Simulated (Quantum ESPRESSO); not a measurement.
# Cu3TeBr (invented, antiperovskite type): deformation potentials from strained cells

Aim: how do the band edges of Cu3TeBr (invented, antiperovskite type) move and split under small strains? The cell was relaxed beforehand at this level; its volume lies 42.1 % under that of the starting entry.

Method: DFT PBE, scalar-relativistic, plane waves, SG15 norm-conserving pseudopotentials, in Quantum ESPRESSO 7.5.

## 1. The structure

The structure is cubic, space group Pm-3m (No. 221). The conventional cell has a = 4.966 Å, b = 4.966 Å, c = 4.966 Å, α = 90.00°, β = 90.00°, γ = 90.00°. Nearest to Br lie 12 Cu at 3.51 Å. Te has 6 Cu at 2.48 Å nearest. Nearest to Cu lie 2 Te at 2.48 Å. Farther neighbours and most contacts between anions are not listed.

## 2. Ground state

The self-consistent density of the unstrained cell, on which its band runs build.

Input file scf.in:

```
 &control
    calculation='scf',
    prefix='x',
    outdir='./tmp',
    pseudo_dir='./pseudo',
    tprnfor=.true.,
    tstress=.true.,
 /
 &system
    ibrav=0,
    nat=5,
    ntyp=3,
    ecutwfc=80.0,
    occupations='fixed',
    nbnd=42,
 /
 &electrons
    conv_thr=1.0d-12,
    mixing_beta=0.7,
    electron_maxstep=100,
 /
ATOMIC_SPECIES
 Br     79.9040  Br.upf
 Te    127.6000  Te.upf
 Cu     63.5460  Cu.upf
CELL_PARAMETERS angstrom
     4.966254401    0.000000000    0.000000000
     0.000000000    4.966254401    0.000000000
     0.000000000    0.000000000    4.966254401
ATOMIC_POSITIONS crystal
 Br     0.000000000   0.000000000   0.000000000
 Te     0.500000000   0.500000000   0.500000000
 Cu     0.500000000   0.500000000   0.000000000
 Cu     0.500000000   0.000000000   0.500000000
 Cu     0.000000000   0.500000000   0.500000000
K_POINTS automatic
 6 6 6 0 0 0
```

On the command line:

```sh
OMP_NUM_THREADS=1 mpirun -n 4 pw.x -nk 4 -in scf.in > scf.out
```

The log of the run:

```text
Program PWSCF v.7.5

     This program is part of the open-source Quantum ESPRESSO suite
     for quantum simulation of materials; please cite
         "P. Giannozzi et al., J. Phys.:Condens. Matter 21 395502 (2009);
         "P. Giannozzi et al., J. Phys.:Condens. Matter 29 465901 (2017);
         "P. Giannozzi et al., J. Chem. Phys. 152 154105 (2020);
     in publications or presentations arising from this work. More details at

     Message from routine setup:
[...]
Total force =     0.000000     Total SCF correction =     0.000000

     Computing stress (Cartesian axis) and pressure

          total   stress  (Ry/bohr**3)                   (kbar)     P=       -0.08
  -0.00000055   0.00000000   0.00000000           -0.08        0.00        0.00
   0.00000000  -0.00000055   0.00000000            0.00       -0.08        0.00
   0.00000000   0.00000000  -0.00000055            0.00        0.00       -0.08

     Writing all to output data dir ./tmp/x.save/ :
     XML data file, charge density, pseudopotentials, collected wavefunctions

   JOB DONE.
[key lines of the parts left out:]
!    total energy              =   -1297.28117065 Ry
convergence has been achieved in  13 iterations
```

Elapsed: 62 s, on 4 MPI ranks of Arm Neoverse V2, shared host; peak memory 0.17 GiB.

Numbers from this step:

```
free energy                  : -17650.4095 eV
energy per atom              : -3530.0819 eV
volume per atom              : 24.50 Å³
pressure                     : -0.008 GPa
gap on the ground-state mesh : 1.326 eV
```

At this level the gap is 1.33 eV on the k-mesh of the self-consistent run, which can miss the band edges.

## 3. Effective masses

Central differences along 13 directions give the curvature at each extremum. Two step lengths are used, which the caption names.

Input file bands.in:

```
 &control
  verbosity = 'high'
    calculation='bands',
    prefix='x',
    outdir='./tmp',
    pseudo_dir='./pseudo',
 /
 &system
  nbnd = 51
    ibrav=0,
    nat=5,
    ntyp=3,
    ecutwfc=80.0,
    occupations='fixed',
 /
 &electrons
  diago_full_acc = .true.
  diago_thr_init = 1.0d-9
    conv_thr=1.0d-12,
    mixing_beta=0.7,
    electron_maxstep=100,
 /
ATOMIC_SPECIES
 Br     79.9040  Br.upf
 Te    127.6000  Te.upf
 Cu     63.5460  Cu.upf
CELL_PARAMETERS angstrom
     4.966254401    0.000000000    0.000000000
     0.000000000    4.966254401    0.000000000
     0.000000000    0.000000000    4.966254401
ATOMIC_POSITIONS crystal
 Br     0.000000000   0.000000000   0.000000000
 Te     0.500000000   0.500000000   0.500000000
 Cu     0.500000000   0.500000000   0.000000000
 Cu     0.500000000   0.000000000   0.500000000
 Cu     0.000000000   0.500000000   0.500000000
K_POINTS crystal
 212
   0.000000000 -0.500000000 -0.500000000 1
   0.031616157 -0.500000000 -0.500000000 1
   0.000000000 -0.468383843 -0.500000000 1
   0.000000000 -0.500000000 -0.468383843 1
   0.022355999 -0.477644001 -0.500000000 1
   0.022355999 -0.522355999 -0.500000000 1
   0.022355999 -0.500000000 -0.477644001 1
   0.022355999 -0.500000000 -0.522355999 1
      [... 204 more points cut here ...]
```

On the command line:

```sh
OMP_NUM_THREADS=1 mpirun -n 4 pw.x -nk 4 -in bands.in > bands.out
```

The log of the run:

```text
[banner, memory and clock lines left out]
Program PWSCF v.7.5

     Atomic positions and unit cell read from directory:
     ./tmp/x.save/

     Message from routine setup:
     using ibrav=0 with symmetry is DISCOURAGED, use correct ibrav instead

     G-vector sticks info

     bravais-lattice index     =            0
     lattice parameter (alat)  =       9.3849  a.u.
     unit-cell volume          =     826.5773 (a.u.)^3
     number of atoms/cell      =            5
     number of atomic types    =            3
     number of electrons       =        80.00
[...]
14.8327  15.5627  17.3292

          k = 0.0000-0.5000-0.4684 ( 10020 PWs)   bands (ev):

  -103.9297-103.9297-103.9297 -61.5153 -61.5147 -61.5144 -61.2612 -61.2607
[...]
14.8327  15.5627  17.3292

     [... levels at further points cut ...]
          k = 0.3482 0.2752 0.2752 (  9974 PWs)   bands (ev):

  -103.9297-103.9297-103.9297 -61.5154 -61.5145 -61.5145 -61.2610 -61.2610
[...]
6.0278   6.0418   6.1196   6.1451   6.2135   6.7350   6.8917   7.1033
    10.6190  10.8921  11.0951  11.4033  11.7149  12.2495  15.4406  15.8269
    16.0422  17.0086  17.4444

     XML data file, pseudopotentials, collected wavefunctions
```

Wall time 10 min (4 MPI ranks); peak memory 0.11 GiB; 41 min of CPU time.

This step gave:

| Quantity | Value |
| --- | --- |
| gap | 1.325 eV |
| least direct gap at the extrema | 1.325 eV |

Principal masses from central differences at 0.008 and 0.03 1/Å; none where several bands meet, where no mass tensor could be fitted or where the gap at the point is too small for a parabola; 0.04 and 0.08 1/Å away from Γ, extrapolated to zero step, since the plane-wave count jumps with k. Band extrema:

```csv
band,point,k1,k2,k3,valleys in the zone,degeneracy,E - E_VBM (eV),direct gap there (eV),m1 (m_e),m2 (m_e),m3 (m_e),DOS mass of one valley (m_e),conductivity mass (m_e),non-parabolicity (1/eV)
conduction,M,0,0.5,0.5,3,1,1.325,1.325,0.135,0.693,0.693,0.402,0.292,-
conduction,Γ,0,0,0,1,2,1.38,2.42,-,-,-,-,-,-
valence,M,0,0.5,0.5,3,2,0,1.325,-,-,-,-,-,-
valence,Γ-R 0.62,0.3117,0.3117,0.3117,8,1,-0.1267,3.483,0.438,7.24,7.24,2.84,1.17,-
```

The refined gap is 1.325 eV, within a few meV of the value on the ground-state mesh. Spin–orbit coupling is left out, and with these heavy atoms it can move the edges and change the masses.

## 4. Ground state of the strained cell: uniform, +1 %

Uniform scaling of the cell gives the volume potentials and the stiffness against it.

The cell differs from the one that the last finished run ended in (a 4.966 → 5.016 Å, b 4.966 → 5.016 Å, c 4.966 → 5.016 Å).

Edit scf.in of step 2 so:

```diff
@@ -17,3 +17,3 @@
  &electrons
-    conv_thr=1.0d-12,
+    conv_thr=1.0d-10,
     mixing_beta=0.7,
@@ -26,5 +26,5 @@
 CELL_PARAMETERS angstrom
-     4.966254401    0.000000000    0.000000000
-     0.000000000    4.966254401    0.000000000
-     0.000000000    0.000000000    4.966254401
+     5.015916945    0.000000000    0.000000000
+     0.000000000    5.015916945    0.000000000
+     0.000000000    0.000000000    5.015916945
 ATOMIC_POSITIONS crystal
@@ -36,2 +36,2 @@
 K_POINTS automatic
- 6 6 6 0 0 0
+ 4 4 4 0 0 0
```

On the command line:

```sh
OMP_NUM_THREADS=1 mpirun -n 4 pw.x -nk 4 -in scf.in > scf.out
```

The log of the run:

```text
[banner, memory and clock lines left out]
Program PWSCF v.7.5

     Message from routine setup:
     using ibrav=0 with symmetry is DISCOURAGED, use correct ibrav instead

     G-vector sticks info

     bravais-lattice index     =            0
     lattice parameter (alat)  =       9.4787  a.u.
     unit-cell volume          =     851.6234 (a.u.)^3
     number of atoms/cell      =            5
     number of atomic types    =            3
     number of electrons       =        80.00
[...]
atom    5 type  3   force =     0.00000000    0.00000000    0.00000000

     Total force =     0.000000     Total SCF correction =     0.000000

     Computing stress (Cartesian axis) and pressure

          total   stress  (Ry/bohr**3)                   (kbar)     P=      -12.38
  -0.00008414   0.00000000   0.00000000          -12.38        0.00        0.00
   0.00000000  -0.00008414   0.00000000            0.00      -12.38        0.00
   0.00000000   0.00000000  -0.00008414            0.00        0.00      -12.38

     XML data file, charge density, pseudopotentials, collected wavefunctions
[key lines of the parts left out:]
!    total energy              =   -1297.28033417 Ry
convergence has been achieved in  11 iterations
```

Run time: 35 s. Hardware: 4 MPI ranks; peak memory 0.16 GiB.

A gap read on the k-mesh alone can miss the band edges.

## 5. Strained cell: uniform, +1 %

The levels at the band extrema in this cell.

Input file bands.in:

```
 &control
  verbosity = 'high'
    calculation='bands',
    prefix='x',
    outdir='./tmp',
    pseudo_dir='./pseudo',
 /
 &system
  nbnd = 48
    ibrav=0,
    nat=5,
    ntyp=3,
    ecutwfc=80.0,
    occupations='fixed',
 /
 &electrons
  diago_full_acc = .true.
  diago_thr_init = 1.0d-9
    conv_thr=1.0d-10,
    mixing_beta=0.7,
    electron_maxstep=100,
 /
ATOMIC_SPECIES
 Br     79.9040  Br.upf
 Te    127.6000  Te.upf
 Cu     63.5460  Cu.upf
CELL_PARAMETERS angstrom
     5.015916945    0.000000000    0.000000000
     0.000000000    5.015916945    0.000000000
     0.000000000    0.000000000    5.015916945
ATOMIC_POSITIONS crystal
 Br     0.000000000   0.000000000   0.000000000
 Te     0.500000000   0.500000000   0.500000000
 Cu     0.500000000   0.500000000   0.000000000
 Cu     0.500000000   0.000000000   0.500000000
 Cu     0.000000000   0.500000000   0.500000000
K_POINTS crystal
 7
   0.000000000  0.500000000  0.500000000 1
   0.500000000  0.000000000  0.500000000 1
   0.500000000  0.500000000  0.000000000 1
   0.000000000  0.000000000  0.000000000 1
   0.000000000  0.500000000  0.500000000 1
   0.500000000  0.000000000  0.500000000 1
   0.500000000  0.500000000  0.000000000 1
```

On the command line:

```sh
OMP_NUM_THREADS=1 mpirun -n 4 pw.x -nk 4 -in bands.in > bands.out
```

The log of the run:

```text
[banner, memory and clock lines left out]
Program PWSCF v.7.5

     Atomic positions and unit cell read from directory:
     ./tmp/x.save/

     Message from routine setup:
     using ibrav=0 with symmetry is DISCOURAGED, use correct ibrav instead

     G-vector sticks info

     bravais-lattice index     =            0
     lattice parameter (alat)  =       9.4787  a.u.
     unit-cell volume          =     851.6234 (a.u.)^3
     number of atoms/cell      =            5
     number of atomic types    =            3
     number of electrons       =        80.00
[...]
-104.2590-104.2590-104.2590 -61.8364 -61.8359 -61.8356 -61.5936 -61.5933
[...]
k = 0.0000 0.0000 0.0000 ( 10395 PWs)   bands (ev):

  -104.2590-104.2590-104.2590 -61.8359 -61.8359 -61.8359 -61.5933 -61.5933
[...]
[... levels at further points cut ...]
          k = 0.5000 0.5000 0.0000 ( 10280 PWs)   bands (ev):

  -104.2590-104.2590-104.2590 -61.8364 -61.8359 -61.8356 -61.5936 -61.5933
[...]
5.6749   5.7664   5.7827   5.7827   6.3481   6.3580   6.8437   6.8437
     8.1403   8.8775  11.4261  11.4261  13.7633  13.7633  13.9446  13.9446

     XML data file, pseudopotentials, collected wavefunctions
```

Run time: 23 s. Hardware: 4 MPI ranks; peak memory 0.16 GiB.

From the highest filled level of the list; bands 1 to 40 are filled. Levels at the listed points:

```csv
k1,k2,k3,band 38 (eV),band 39 (eV),band 40 (eV),band 41 (eV),band 42 (eV),band 43 (eV)
0,0.5,0.5,-0.4857,0,0,1.297,2.034,4.582
0.5,0,0.5,-0.4857,0,0,1.297,2.034,4.582
0.5,0.5,0,-0.4857,0,0,1.297,2.034,4.582
0,0,0,-1.044,-1.044,-0.9907,1.367,1.367,1.542
0,0.5,0.5,-0.4857,0,0,1.297,2.034,4.582
0.5,0,0.5,-0.4857,0,0,1.297,2.034,4.582
0.5,0.5,0,-0.4857,0,0,1.297,2.034,4.582
```

## 6. Ground state of the strained cell: uniform, -1 %

The opposite sign, so that central differences cancel the even orders.

The cell differs from the one that the last finished run ended in (a 5.016 → 4.917 Å, b 5.016 → 4.917 Å, c 5.016 → 4.917 Å).

Edit scf.in of step 4 so:

```diff
@@ -26,5 +26,5 @@
 CELL_PARAMETERS angstrom
-     5.015916945    0.000000000    0.000000000
-     0.000000000    5.015916945    0.000000000
-     0.000000000    0.000000000    5.015916945
+     4.916591857    0.000000000    0.000000000
+     0.000000000    4.916591857    0.000000000
+     0.000000000    0.000000000    4.916591857
 ATOMIC_POSITIONS crystal
```

On the command line:

```sh
OMP_NUM_THREADS=1 mpirun -n 4 pw.x -nk 4 -in scf.in > scf.out
```

The log of the run:

```text
[banner, memory and clock lines left out]
Program PWSCF v.7.5

     Message from routine setup:
     using ibrav=0 with symmetry is DISCOURAGED, use correct ibrav instead

     G-vector sticks info

     bravais-lattice index     =            0
     lattice parameter (alat)  =       9.2910  a.u.
     unit-cell volume          =     802.0272 (a.u.)^3
     number of atoms/cell      =            5
     number of atomic types    =            3
     number of electrons       =        80.00
[...]
atom    5 type  3   force =     0.00000000    0.00000000    0.00000000

     Total force =     0.000000     Total SCF correction =     0.000000

     Computing stress (Cartesian axis) and pressure

          total   stress  (Ry/bohr**3)                   (kbar)     P=       14.71
   0.00009997   0.00000000   0.00000000           14.71        0.00        0.00
   0.00000000   0.00009997   0.00000000            0.00       14.71        0.00
   0.00000000   0.00000000   0.00009997            0.00        0.00       14.71

     XML data file, charge density, pseudopotentials, collected wavefunctions
[key lines of the parts left out:]
!    total energy              =   -1297.27998069 Ry
convergence has been achieved in  11 iterations
```

Elapsed: 34 s, on 4 MPI ranks; peak memory 0.16 GiB; 2.2 min of CPU time.

The run ends at a pressure of 1.47 GPa.

## 7. Strained cell: uniform, -1 %

Edit bands.in of step 5 so:

```diff
@@ -27,5 +27,5 @@
 CELL_PARAMETERS angstrom
-     5.015916945    0.000000000    0.000000000
-     0.000000000    5.015916945    0.000000000
-     0.000000000    0.000000000    5.015916945
+     4.916591857    0.000000000    0.000000000
+     0.000000000    4.916591857    0.000000000
+     0.000000000    0.000000000    4.916591857
 ATOMIC_POSITIONS crystal
```

On the command line:

```sh
OMP_NUM_THREADS=1 mpirun -n 4 pw.x -nk 4 -in bands.in > bands.out
```

The log of the run:

```text
[banner, memory and clock lines left out]
Program PWSCF v.7.5

     Atomic positions and unit cell read from directory:
     ./tmp/x.save/

     Message from routine setup:
     using ibrav=0 with symmetry is DISCOURAGED, use correct ibrav instead

     G-vector sticks info

     bravais-lattice index     =            0
     lattice parameter (alat)  =       9.2910  a.u.
     unit-cell volume          =     802.0272 (a.u.)^3
     number of atoms/cell      =            5
     number of atomic types    =            3
     number of electrons       =        80.00
[...]
-103.5860-103.5860-103.5860 -61.1799 -61.1791 -61.1788 -60.9143 -60.9138
[...]
k = 0.0000 0.0000 0.0000 (  9771 PWs)   bands (ev):

  -103.5861-103.5860-103.5860 -61.1791 -61.1791 -61.1791 -60.9139 -60.9139
[...]
[... levels at further points cut ...]
          k = 0.5000 0.5000 0.0000 (  9684 PWs)   bands (ev):

  -103.5860-103.5860-103.5860 -61.1799 -61.1791 -61.1788 -60.9143 -60.9138
[...]
6.3628   6.4647   6.4837   6.4837   7.0983   7.1410   7.6518   7.6518
     9.0141   9.5441  12.1837  12.1837  14.7495  14.7495  15.0714  15.1505

     XML data file, pseudopotentials, collected wavefunctions
```

Run time: 22 s. Hardware: 4 MPI ranks; peak memory 0.16 GiB.

From the highest filled level of the list; bands 1 to 40 are filled. Levels at the listed points:

```csv
k1,k2,k3,band 38 (eV),band 39 (eV),band 40 (eV),band 41 (eV),band 42 (eV),band 43 (eV)
0,0.5,0.5,-0.5108,0,0,1.362,1.892,4.532
0.5,0,0.5,-0.5108,0,0,1.362,1.892,4.532
0.5,0.5,0,-0.5108,0,0,1.362,1.892,4.532
0,0,0,-1.15,-1.15,-1.089,1.397,1.397,1.777
0,0.5,0.5,-0.5108,0,0,1.362,1.892,4.532
0.5,0,0.5,-0.5108,0,0,1.362,1.892,4.532
0.5,0.5,0,-0.5108,0,0,1.362,1.892,4.532
```

## 8. Ground state of the strained cell: along z, +1 %

A stretch along z lowers the symmetry: it can split degenerate edges and shift valleys on the z axis against those on x and y.

The cell differs from the one that the last finished run ended in (a 4.917 → 4.966 Å, b 4.917 → 4.966 Å, c 4.917 → 5.016 Å).

Edit scf.in of step 6 so:

```diff
@@ -26,5 +26,5 @@
 CELL_PARAMETERS angstrom
-     4.916591857    0.000000000    0.000000000
-     0.000000000    4.916591857    0.000000000
-     0.000000000    0.000000000    4.916591857
+     4.966254401    0.000000000    0.000000000
+     0.000000000    4.966254401    0.000000000
+     0.000000000    0.000000000    5.015916945
 ATOMIC_POSITIONS crystal
```

On the command line:

```sh
OMP_NUM_THREADS=1 mpirun -n 4 pw.x -nk 4 -in scf.in > scf.out
```

The log of the run:

```text
[banner, memory and clock lines left out]
Program PWSCF v.7.5

     Message from routine setup:
     using ibrav=0 with symmetry is DISCOURAGED, use correct ibrav instead

     G-vector sticks info

     bravais-lattice index     =            0
     lattice parameter (alat)  =       9.3849  a.u.
     unit-cell volume          =     834.8431 (a.u.)^3
     number of atoms/cell      =            5
     number of atomic types    =            3
     number of electrons       =        80.00
[...]
atom    5 type  3   force =     0.00000000    0.00000000    0.00000000

     Total force =     0.000000     Total SCF correction =     0.000000

     Computing stress (Cartesian axis) and pressure

          total   stress  (Ry/bohr**3)                   (kbar)     P=       -4.20
  -0.00001175   0.00000000   0.00000000           -1.73        0.00        0.00
   0.00000000  -0.00001175   0.00000000            0.00       -1.73        0.00
   0.00000000   0.00000000  -0.00006208            0.00        0.00       -9.13

     XML data file, charge density, pseudopotentials, collected wavefunctions
[key lines of the parts left out:]
!    total energy              =   -1297.28107427 Ry
convergence has been achieved in  12 iterations
```

Run time: 63 s. Hardware: 4 MPI ranks; peak memory 0.17 GiB; 4.2 min of CPU time.

The run ends at a pressure of -0.42 GPa.

## 9. Strained cell: along z, +1 %

Edit bands.in of step 7 so:

```diff
@@ -27,5 +27,5 @@
 CELL_PARAMETERS angstrom
-     4.916591857    0.000000000    0.000000000
-     0.000000000    4.916591857    0.000000000
-     0.000000000    0.000000000    4.916591857
+     4.966254401    0.000000000    0.000000000
+     0.000000000    4.966254401    0.000000000
+     0.000000000    0.000000000    5.015916945
 ATOMIC_POSITIONS crystal
```

On the command line:

```sh
OMP_NUM_THREADS=1 mpirun -n 4 pw.x -nk 4 -in bands.in > bands.out
```

The log of the run:

```text
[banner, memory and clock lines left out]
Program PWSCF v.7.5

     Atomic positions and unit cell read from directory:
     ./tmp/x.save/

     Message from routine setup:
     using ibrav=0 with symmetry is DISCOURAGED, use correct ibrav instead

     G-vector sticks info

     bravais-lattice index     =            0
     lattice parameter (alat)  =       9.3849  a.u.
     unit-cell volume          =     834.8431 (a.u.)^3
     number of atoms/cell      =            5
     number of atomic types    =            3
     number of electrons       =        80.00
[...]
-104.0609-104.0609-103.9987 -61.6465 -61.6456 -61.5750 -61.3934 -61.3926
[...]
k = 0.0000 0.0000 0.0000 ( 10051 PWs)   bands (ev):

  -104.0610-104.0609-103.9987 -61.6459 -61.6459 -61.5750 -61.3930 -61.3930
[...]
[... levels at further points cut ...]
          k = 0.5000 0.5000 0.0000 ( 10140 PWs)   bands (ev):

  -104.0609-104.0609-103.9987 -61.6465 -61.6456 -61.5750 -61.3934 -61.3926
[...]
5.9351   5.9781   5.9967   5.9967   6.5772   6.6208   7.0878   7.0878
     8.3854   9.0568  11.6283  11.6283  14.0998  14.0998  14.4107  14.4107

     XML data file, pseudopotentials, collected wavefunctions
```

Elapsed: 24 s, on 4 MPI ranks; peak memory 0.16 GiB; 95 s of CPU time.

From the highest filled level of the list; bands 1 to 40 are filled. Levels at the listed points:

```csv
k1,k2,k3,band 38 (eV),band 39 (eV),band 40 (eV),band 41 (eV),band 42 (eV),band 43 (eV)
0,0.5,0.5,-0.5284,-0.0438,0,1.308,1.976,4.545
0.5,0,0.5,-0.5284,-0.0438,0,1.308,1.976,4.545
0.5,0.5,0,-0.5157,-0.0487,-0.0487,1.249,1.92,4.492
0,0,0,-1.112,-1.105,-1.052,1.319,1.373,1.59
0,0.5,0.5,-0.5284,-0.0438,0,1.308,1.976,4.545
0.5,0,0.5,-0.5284,-0.0438,0,1.308,1.976,4.545
0.5,0.5,0,-0.5157,-0.0487,-0.0487,1.249,1.92,4.492
```

(Continued in part 2 of 2.)

[Launcher and loader lines and one remark on files are left out of these logs.]

[Logs are printed without paths, hosts, clocks, repeated set-up lines and the standing remarks that a program may print on its own settings, such as how far it seeks lower states.]

[Hosts, paths, dates, database ids (printed as entryN), source tags and the programs' standing remarks are cut or masked in the printed files.]
